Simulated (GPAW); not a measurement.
Some values are withheld and marked by numbers in brackets.

1T-VSe2 monolayer in an electric field. The cell holds 3 atoms: 2 Se and 1 V. Cell: a = 3.352 Å, b = 3.352 Å, c = 21.155 Å, α = 90.0°, β = 90.0°, γ = 120.0°. Vacuum lies along c. The calculation used GPAW, PAW setups; slab in vacuum (and 2 further levels or steps) in GPAW 26.7.0, with mode pw, cutoff 400 eV, PBE, k mesh (12, 12), fermi-dirac smearing, smearing width 0.05 eV, nbands 160, dipole on, probe 6.8 Å, vac 9 Å, collinear spin, starting moments 0 1 0 μB in one of its runs. The work function, both faces is 5.00 eV and the dipole along the normal is 3.5e-4 e Å, near the numerical noise. The induced dipole per field is [1] and the out-of-plane polarisability per area, α/(ε0 A) is 5.42 Å. It took 10 runs, 48 min in all on 1 thread of Arm Neoverse V1, shared host (the runs of this entry). One magnetic start was tried; another order may lie lower. The layer's cell and atoms come from the relaxation; spin-orbit coupling and temperature are left out.

```xyz
3
Lattice="3.3516 0.0000 0.0000 -1.6758 2.9026 0.0000 0.0000 0.0000 21.1554" Properties=species:S:1:pos:R:3
Se    1.6758    0.9675    9.0000
V     0.0000    0.0000   10.5777
Se    0.0000    1.9350   12.1554
```

**Question.** What are the withheld values?

[1] induced dipole per field (1T-VSe2 monolayer): 0.292 e Å per V/Å. The field induces 0.292 e Å per V/Å, a polarisable thickness α/(ε0 A) of 5.42 Å beside 3.16 Å between the outermost nuclei. A perfect conductor would give the distance between its two image planes; a dielectric of thickness t gives t(1 - 1/ε).

[Logs are printed without paths, hosts, clocks, repeated set-up lines and the standing remarks that a program may print on its own settings, such as how far it seeks lower states.]

[Hosts, paths, dates, database ids (printed as entryN), source tags and the programs' standing remarks are cut or masked in the printed files.]
